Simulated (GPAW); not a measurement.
# 1T-CaClI monolayer: work function by functional and basis, part 2 of 2

How far do functional and basis move the work function of 1T-CaClI monolayer? Where a layer proves gapped, the work function hangs on where the smearing puts the Fermi level, and the band edges take its place.

GPAW 26.7.0; GPAW, PAW setups; layer in a repeated cell with vacuum, relaxation of atoms and in-plane cell (the session's first sound run).

So far, upper work function (eV): step 3 (plane waves, PBE) 3.95; step 6 (OptPBE vdW: xc = "optPBE-vdW", GPAW, PAW setups, GPAW) 4.00; step 7 (self-consistent run: xc = "RPBE") 3.84; step 8 (self-consistent run: xc = "vdW-DF2", GPAW, PAW setups, GPAW) 4.55; step 9 (real-space grid: mode = "fd", PBE, GPAW) 4.03.

### Step 10. Atomic orbitals: mode = "lcao"

Level of this step: GPAW, PAW setups; slab in vacuum (GPAW).

Atom-centred orbitals end a few angstrom from the surface, which tests how much the density's tail matters.

Contents of run.py:

```python
import json
import numpy as np
from ase import Atoms
from gpaw import GPAW

slab = Atoms(
    ['I', 'Ca', 'Cl'],
    positions=[
        [2.16216, 1.24833, 8.00000],
        [-0.00000, -0.00000, 9.88640],
        [-0.00000, 2.49666, 11.16742]],
    cell=[[4.32434, -0.0, 0.0], [-2.16216, 3.74499, 0.0], [0.0, 0.0, 19.1674]],
    pbc=[True, True, False])

slab.calc = GPAW(mode='lcao', basis='dzp', h=0.18, xc='PBE', kpts={'size': (9, 9, 1), 'gamma': True},
                 occupations={'name': 'fermi-dirac', 'width': 0.05}, nbands='120%',
                 convergence={'density': 1e-05}, maxiter=200,
                 poissonsolver={'dipolelayer': 'xy'},
                 symmetry={'tolerance': 1e-3}, txt='slab.txt')
result = {}
energy = slab.get_potential_energy()
fermi = slab.calc.get_fermi_level()
v = slab.calc.get_electrostatic_potential().mean((0, 1)) - fermi
n = slab.calc.get_pseudo_density().mean((0, 1))
L = slab.cell[2, 2]
z = np.arange(len(v)) * L / len(v)
low, high = slab.positions[:, 2].min(), slab.positions[:, 2].max()
below, above = np.interp([low - 5.8, high + 5.8], z, v)
slopes = [np.interp(x, z, np.gradient(v, z)) for x in (low - 5.8, high + 5.8)]
eps = np.array([[slab.calc.get_eigenvalues(k, s) for k in range(len(slab.calc.get_ibz_k_points()))]
                for s in range(slab.calc.get_number_of_spins())]) - fermi
top, bottom = eps[eps < 0].max(), eps[eps > 0].min()
dipole = slab.get_dipole_moment()[2]
print(f'energy {energy:.4f} eV, Fermi level {fermi:.4f} eV, dipole {dipole:.5f} e A')
print(f'potential 5.8 A off the faces, from the Fermi level: lower {below:.4f} eV, upper {above:.4f} eV')
print(f'slope of the potential there: lower {slopes[0]:.5f}, upper {slopes[1]:.5f} eV/A')
print(f'nearest levels on the mesh: {top:.4f} and {bottom:.4f} eV')
print('magnetic moment', round(slab.get_magnetic_moment(), 3))
result.update(energy=energy, fermi=fermi, dipole=dipole, below=below, above=above, slopes=slopes, edges=[top, bottom],
              z=z.tolist(), v=v.tolist(), n=n.tolist(), positions=slab.positions.tolist(),
              forces=slab.get_forces(apply_constraint=False).tolist(), moments=slab.get_magnetic_moments().tolist())
json.dump(result, open('result.json', 'w'))
```

Command:

```
$ OMP_NUM_THREADS=1 OPENBLAS_NUM_THREADS=1 python run.py
```

What it wrote:

```text
energy -10.7214 eV, Fermi level -4.5215 eV, dipole 0.03163 e A
potential 5.8 A off the faces, from the Fermi level: lower 4.6982 eV, upper 4.3447 eV
slope of the potential there: lower -0.00000, upper -0.00000 eV/A
nearest levels on the mesh: -1.9307 and 2.1050 eV
magnetic moment 0.0
```

Wall time 53 s (1 thread of Intel Xeon Platinum 8559C (Emerald Rapids), shared host); peak memory 0.29 GiB.

This step gave:

| Quantity | Value |
| --- | --- |
| dipole along the normal | 0.03163 e·Å |
| levels nearest the Fermi level on the mesh | -1.931, 2.105 eV from the Fermi level |
| upper work function | 4.345 eV |
| lower work function | 4.698 eV |
| upper ionisation energy | 6.275 eV |

The electrostatic potential energy of an electron (without an applied field's), less the Fermi level, planar mean by z:

```tsv
z (Å)	electrostatic potential energy of an electron (without an applied field's), less the Fermi level, planar mean (eV)
0.0	4.52
0.5	4.70
1.0	4.70
1.5	4.70
2.0	4.70
2.5	4.70
3.0	4.70
3.5	4.70
4.0	4.70
4.5	4.70
5.0	4.70
5.5	4.69
6.0	4.63
6.5	4.24
7.0	2.35
7.5	-4.63
8.0	-13.3
8.5	-6.17
9.0	-1.82
9.5	-5.64
10.0	-8.96
10.5	-4.83
11.0	-9.43
11.5	-4.52
12.0	2.42
12.5	4.00
13.0	4.29
13.5	4.33
14.0	4.34
14.5	4.34
15.0	4.34
15.5	4.34
16.0	4.34
16.5	4.34
17.0	4.34
17.5	4.34
18.0	4.34
18.5	4.34
19.0	4.34
```

The highest filled level lies 1.93 eV under the Fermi level, so the ionisation energy from the upper face is 4.345 + 1.93 = 6.275 eV, against 6.211 eV in the base run.

### Step 11. All levels side by side

Times are for 1 thread of Intel Xeon Platinum 8559C (Emerald Rapids), shared host. The runs compared:

```tsv
no.	run	upper ionisation energy (eV)	time	memory (GiB)
1	pw	6.211	13 s	0.22
2	revPBE	6.128	14 s	0.22
3	LDA	6.415	13 s	0.21
4	optPBE vdW	6.379	25 s	0.41
5	RPBE	6.138	15 s	0.22
6	vdW DF2	6.464	26 s	0.4
7	fd	6.211	83 s	0.46
8	lcao	6.275	53 s	0.29
```

### Step 12. Side by side

Results and costs are gathered.

This step: comparison of work functions, dipole and cost (GPAW 26.7.0).

Ladder, by row:

```tsv
step	code	work function, upper (eV)	work function, lower (eV)	dipole (e Å)	wall time (s)	peak memory (GiB)	threads
pw	GPAW	3.954	4.453	0.04483	13.47	0.22	1
revPBE	GPAW	3.848	4.366	0.04649	14.09	0.22	1
LDA	GPAW	4.216	4.706	0.04398	12.68	0.21	1
optPBE-vdW	GPAW	3.999	4.52	0.04675	24.59	0.41	1
RPBE	GPAW	3.84	4.356	0.04629	15.41	0.22	1
vdW-DF2	GPAW	4.548	5.069	0.04676	25.59	0.4	1
fd	GPAW	4.031	4.53	0.04466	82.7	0.46	1
lcao	GPAW	4.345	4.698	0.03163	52.86	0.29	1
```

### Step 13. A changed run

One more run, with changed settings.

This step: GPAW, PAW setups; slab in vacuum (GPAW 26.7.0).

Edit run.py of step 10 so:

```diff
@@ -3,3 +3,3 @@
 from ase import Atoms
-from gpaw import GPAW
+from gpaw import GPAW, PW
 
@@ -14,5 +14,5 @@
 
-slab.calc = GPAW(mode='lcao', basis='dzp', h=0.18, xc='PBE', kpts={'size': (9, 9, 1), 'gamma': True},
-                 occupations={'name': 'fermi-dirac', 'width': 0.05}, nbands='120%',
-                 convergence={'density': 1e-05}, maxiter=200,
+slab.calc = GPAW(mode=PW(400), xc='PBE', kpts={'size': (1, 1, 1), 'gamma': True},
+                 occupations={'name': 'fermi-dirac', 'width': 0.05}, nbands='160%',
+                 convergence={'density': 1e-05}, maxiter=100,
                  poissonsolver={'dipolelayer': 'xy'},
```

What it wrote:

```text
energy -7.6506 eV, Fermi level -1.4640 eV, dipole 0.04594 e A
potential 5.8 A off the faces, from the Fermi level: lower 4.5039 eV, upper 3.9920 eV
slope of the potential there: lower -0.00002, upper 0.00004 eV/A
nearest levels on the mesh: -2.0024 and 2.1716 eV
magnetic moment 0.0
```

Wall time 4.1 s (1 thread); peak memory 0.18 GiB.

The run finished. A setting was moved off its sound value on purpose, so it serves as a test and not as the result.

The fault put into the input: one k-point (kpts = [1, 1]).

The two runs compared:

```tsv
quantity	this run	sound run	difference
dipole along the normal (e·Å)	0.045945	0.044826	0.00112
upper work function (eV)	3.9920	3.9537	0.0383
lower work function (eV)	4.5039	4.4531	0.0508
upper ionisation energy (eV)	5.9944	6.2108	-0.216
```

The two runs differ clearly in the upper ionisation energy: 5.99 eV against 6.21 eV.

### Step 14. Outcome

```json
{"work function, upper and lower face (Fermi level placed in the gap by the smearing)": "3.954 and 4.453 eV", "ionisation energy from the upper face (highest filled level on the mesh)": "6.21 eV", "electron affinity from the upper face (lowest empty Kohn-Sham level on the mesh)": "2.21 eV", "dipole along the normal": "0.0448 e Å"}
```

What this shows: With plane waves and PBE the ionisation energy from the upper face is 6.21 eV and the Kohn-Sham electron affinity 2.21 eV. The two faces differ by 0.50 eV, the step that the slab's dipole makes (e p/(ε0 A) gives 0.50 eV), so the dipole layer is needed. The levels nearest the Fermi level on the mesh lie 4.00 eV apart, so the slab is gapped there: the smearing puts the Fermi level inside the gap, and from either face the ionisation energy is the work function plus 2.3 eV. Both are Kohn-Sham levels on the mesh, and semilocal gaps are too small, so the affinity tends to come out too large and the ionisation energy too small. Work functions of a gapped slab move with the place of the Fermi level in the gap; over the runs without a planted fault the highest filled level on the mesh lies 6.13 (revPBE) to 6.46 eV (vdW-DF2) under the upper vacuum level. The starting lattice was a guess from atomic radii; the relaxation moved it by 4 %. With elements this heavy, spin-orbit coupling can move band edges by tenths of an eV. The relaxation of atoms and cell ran in a fully periodic cell without the dipole layer, so the atoms of this polar layer felt a small spurious field. The layer's cell and atoms come from the relaxation; spin-orbit coupling and temperature are left out.

[Logs are printed without paths, hosts, clocks, repeated set-up lines and the standing remarks that a program may print on its own settings, such as how far it seeks lower states.]

[Hosts, paths, dates, database ids (printed as entryN), source tags and the programs' standing remarks are cut or masked in the printed files.]
